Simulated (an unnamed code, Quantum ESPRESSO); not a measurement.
# STM maps of 1T-HgClI, 1 layer, part 5 of 5

What would a tunnelling microscope show on 1T-HgClI, 1 layer at either bias?

Quantum ESPRESSO 7.5; plane-wave DFT, PBE, GBRV ultrasoft pseudopotentials; geometry and cross-check by the unnamed code with PAW datasets.

So far. Step 2 (Relaxation with the unnamed code): The relaxation lowers the energy by 955 meV an atom. Step 4 (Electrostatic potential): The vacuum slopes by 101 meV/Å, alike on both sides: the field of the images of an uncorrected polar slab, so these levels are no clean work functions.

## 11. Self-consistent run, with smearing = fd and conv_thr = 1e-10

A sensitivity test on the input.

Level of this step: plane-wave DFT, PBE, GBRV ultrasoft pseudopotentials (Quantum ESPRESSO 7.5).

Contents of scf.w0.in:

```
&control
  prefix = 'scf.w0'
  outdir = './out'
  pseudo_dir = './pseudo'
  calculation = 'scf'
  tprnfor = .true.
/
&system
  ibrav = 0
  nat = 3
  ntyp = 3
  ecutwfc = 40
  ecutrho = 200
  occupations = 'smearing'
  smearing = 'fd'
  degauss = 0.01
/
&electrons
  conv_thr = 1e-10
  mixing_beta = 0.4
  electron_maxstep = 120
  mixing_mode = 'local-TF'
/
ATOMIC_SPECIES
  I   126.9045  i_pbe_v1.uspp.F.UPF
  Hg  200.5920  hg_pbe_v1.uspp.F.UPF
  Cl  35.4500  cl_pbe_v1.4.uspp.F.UPF
CELL_PARAMETERS angstrom
  3.45081399997980 0.00000000000000 0.00000000000000
  -1.72540699998990 2.98849258771750 0.00000000000000
  0.00000000000000 0.00000000000000 18.90561011980000
ATOMIC_POSITIONS crystal
  I   0.666666666667 0.333333333333 0.392020661578
  Hg  -0.000000000000 0.000000000000 0.514536238009
  Cl  0.333333333333 0.666666666667 0.610140552813
K_POINTS automatic
  12 12 1 0 0 0
```

On the command line:

```
$ OMP_NUM_THREADS=1 mpirun -n 4 pw.x -nk 4 -in scf.w0.in > scf.w0.out
```

The log of the run:

```text
[banner, memory and clock lines left out]
Program PWSCF v.7.5 starts
[citation notice left out]

[...]
Message from routine setup:
[...]
bravais-lattice index     =            0
     lattice parameter (alat)  =       6.5211  a.u.
     unit-cell volume          =    1315.7126 (a.u.)^3
     number of atoms/cell      =            3
     number of atomic types    =            3
     number of electrons       =        26.00
     number of Kohn-Sham states=           17
     kinetic-energy cutoff     =      40.0000  Ry
     charge density cutoff     =     200.0000  Ry
     scf convergence threshold =      1.0E-10
     mixing beta               =       0.4000
     number of iterations used =            8  local-TF  mixing
     Exchange-correlation=  SLA  PW   PBX  PBC
                           (   1   4   3   4   0   0   0)

[...]
PseudoPot. # 1 for I  read from file:
     ./pseudo/i_pbe_v1.uspp.F.UPF
     Pseudo is Ultrasoft + core correction, Zval =  7.0
     Generated by new atomic code, or converted to UPF format
     Using radial grid of  893 points,  6 beta functions with:
                l(1) =   0
                l(2) =   0
                l(3) =   1
                l(4) =   1
                l(5) =   2
                l(6) =   2
     Q(r) pseudized with  8 coefficients,  rinner =    1.500   1.500   1.500
                                                       1.500   1.500

     PseudoPot. # 2 for Hg read from file:
     ./pseudo/hg_pbe_v1.uspp.F.UPF
     Pseudo is Ultrasoft + core correction, Zval = 12.0
     Generated by new atomic code, or converted to UPF format
     Using radial grid of  985 points,  6 beta functions with:
                l(1) =   0
                l(2) =   0
                l(3) =   1
                l(4) =   1
                l(5) =   2
                l(6) =   2
     Q(r) pseudized with  8 coefficients,  rinner =    2.000   2.000   2.000
                                                       2.000   2.000

     PseudoPot. # 3 for Cl read from file:
     ./pseudo/cl_pbe_v1.4.uspp.F.UPF
     Pseudo is Ultrasoft + core correction, Zval =  7.0
     Generated by new atomic code, or converted to UPF format
     Using radial grid of  909 points,  6 beta functions with:
                l(1) =   0
                l(2) =   0
                l(3) =   1
                l(4) =   1
                l(5) =   2
                l(6) =   2
     Q(r) pseudized with  8 coefficients,  rinner =    1.300   1.300   1.300
                                                       1.300   1.300

     atomic species   valence    mass     pseudopotential
     I                 7.00   126.90450     I ( 1.00)
     Hg               12.00   200.59200     Hg( 1.00)
     Cl                7.00    35.45000     Cl( 1.00)

      6 Sym. Ops. (no inversion) found

[...]
number of k points=    19  Fermi-Dirac smearing, width (Ry)=  0.0100
[...]
Dense  grid:    62951 G-vectors     FFT dimensions: (  30,  30, 162)

     Smooth grid:    44945 G-vectors     FFT dimensions: (  27,  27, 144)

     Check: negative core charge=   -0.000002

     Initial potential from superposition of free atoms

     starting charge      25.9998, renormalised to      26.0000

     negative rho (up, down):  1.542E-02 0.000E+00
     Starting wfcs are   17 randomized atomic wfcs

     Self-consistent Calculation

     iteration #  1     ecut=    40.00 Ry     beta= 0.40
     Davidson diagonalization with overlap
     ethr =  1.00E-02,  avg # of iterations =  6.1

     Threshold (ethr) on eigenvalues was too large:
     Diagonalizing with lowered threshold

     Davidson diagonalization with overlap
     ethr =  7.85E-04,  avg # of iterations =  1.4

     negative rho (up, down):  1.647E-02 0.000E+00

     total energy              =    -206.72345401 Ry
     estimated scf accuracy    <       0.20278526 Ry

     iteration #  2     ecut=    40.00 Ry     beta= 0.40
[...]
negative rho (up, down):  1.965E-02 0.000E+00

[...]
total energy              =    -206.68902744 Ry
     estimated scf accuracy    <       0.10453742 Ry

     iteration #  3     ecut=    40.00 Ry     beta= 0.40
[...]
negative rho (up, down):  2.063E-02 0.000E+00

[...]
total energy              =    -206.70151000 Ry
     estimated scf accuracy    <       0.01259702 Ry

     iteration #  4     ecut=    40.00 Ry     beta= 0.40
[...]
negative rho (up, down):  2.160E-02 0.000E+00

[...]
total energy              =    -206.70163142 Ry
     estimated scf accuracy    <       0.00370326 Ry

     iteration #  5     ecut=    40.00 Ry     beta= 0.40
[...]
negative rho (up, down):  2.178E-02 0.000E+00

[...]
total energy              =    -206.70160431 Ry
     estimated scf accuracy    <       0.00079521 Ry

     iteration #  6     ecut=    40.00 Ry     beta= 0.40
[...]
negative rho (up, down):  2.056E-02 0.000E+00

[...]
total energy              =    -206.70165967 Ry
     estimated scf accuracy    <       0.00039361 Ry

[...]
iteration # 15     ecut=    40.00 Ry     beta= 0.40
[...]
negative rho (up, down):  1.521E-02 0.000E+00

[...]
total energy              =    -206.70158728 Ry
     estimated scf accuracy    <          8.9E-09 Ry

     iteration # 16     ecut=    40.00 Ry     beta= 0.40
[...]
negative rho (up, down):  1.521E-02 0.000E+00

[...]
total energy              =    -206.70158728 Ry
     estimated scf accuracy    <          5.7E-10 Ry

     iteration # 17     ecut=    40.00 Ry     beta= 0.40
[...]
negative rho (up, down):  1.521E-02 0.000E+00

[...]
total energy              =    -206.70158728 Ry
     estimated scf accuracy    <          1.6E-10 Ry

     iteration # 18     ecut=    40.00 Ry     beta= 0.40
[...]
negative rho (up, down):  1.521E-02 0.000E+00

[...]
End of self-consistent calculation

          k = 0.0000 0.0000 0.0000 (  5711 PWs)   bands (ev):

   -15.9033 -14.3468  -7.9803  -7.3391  -7.3391  -6.8634  -6.8634  -6.4089
    -4.0855  -1.8398  -1.8398   0.0416   0.6050   0.6050   3.9456   4.6361
     5.5910

          k = 0.0000 0.0962 0.0000 (  5689 PWs)   bands (ev):

   -15.8639 -14.2671  -7.8932  -7.3703  -7.2973  -6.9131  -6.8753  -6.3751
    -3.9876  -2.1093  -1.8779  -0.1972   0.3711   0.4680   4.0776   4.7697
     5.6939

[...]
the Fermi energy is     0.0785 ev

!    total energy              =    -206.70158728 Ry
     estimated scf accuracy    <          3.0E-11 Ry
     smearing contrib. (-TS)   =      -0.00754470 Ry
     internal energy E=F+TS    =    -206.69404258 Ry

     The total energy is F=E-TS. E is the sum of the following terms:
     one-electron contribution =    -697.22775413 Ry
     hartree contribution      =     359.86865932 Ry
     xc contribution           =     -97.00339523 Ry
     ewald contribution        =     227.66844745 Ry

     convergence has been achieved in  18 iterations

     negative rho (up, down):  1.521E-02 0.000E+00

     Forces acting on atoms (cartesian axes, Ry/au):

     atom    1 type  1   force =     0.00000000    0.00000000   -0.00456030
     atom    2 type  2   force =     0.00000000    0.00000000    0.00205405
     atom    3 type  3   force =     0.00000000    0.00000000    0.00250625

     Total force =     0.005594     Total SCF correction =     0.000005

[...]
```

Beside the run it was changed from:

| quantity | this run | unchanged run | difference |
| --- | --- | --- | --- |
| free energy (eV) | -2812.318 | -2812.271 | -0.047 |
| SCF iterations | 18 | 14 |  |

The free energy moves by -16 meV an atom.

## 12. Summary of results

```json
{
 "corrugation, -1 to 0 eV, current set at 2.5 Å": "0.54 Å",
 "corrugation, -1 to 0 eV, current set at 3.5 Å": "0.39 Å",
 "corrugation, 0 to 1 eV, current set at 2.5 Å": "0.61 Å",
 "corrugation, 0 to 1 eV, current set at 3.5 Å": "0.30 Å",
 "corrugation, -0.3 to 0 eV, current set at 2.5 Å": "0.58 Å",
 "corrugation, -0.3 to 0 eV, current set at 3.5 Å": "0.29 Å",
 "corrugation, 0 to 2.2 eV, current set at 2.5 Å": "0.61 Å",
 "corrugation, 0 to 2.2 eV, current set at 3.5 Å": "0.30 Å"
}
```

What this shows: The largest range of heights, 0.61 Å, belongs to the window 0 to 1 eV. For filled states (-1 to 0 eV) the brightest point lies 0.0 Å, in the plane, from a top Cl atom, and the map's contrast (largest over least) is 3.3. For empty states (0 to 1 eV) the brightest point lies 0.0 Å, in the plane, from a top Cl atom, and the map's contrast (largest over least) is 4.0. Corrugations from the two codes differ by at most 0.16 Å; the cause was not traced. The images are Tersoff-Hamann maps for an s-wave tip at heights below those of a real microscope, with no tip-induced band bending. Spin-orbit coupling is left out; depending on the atoms that carry the levels of interest, it can split and shift them by tenths of an eV to an eV or more.

[Logs are printed without paths, hosts, clocks, repeated set-up lines and the standing remarks that a program may print on its own settings, such as how far it seeks lower states.]

[Hosts, paths, dates, database ids (printed as entryN), source tags and the programs' standing remarks are cut or masked in the printed files.]

[Maps of the electrostatic potential energy from the unnamed code leave out the sawtooth potential of an applied field or a dipole correction, so their vacuum need not be flat; planar profiles and work functions include it.]
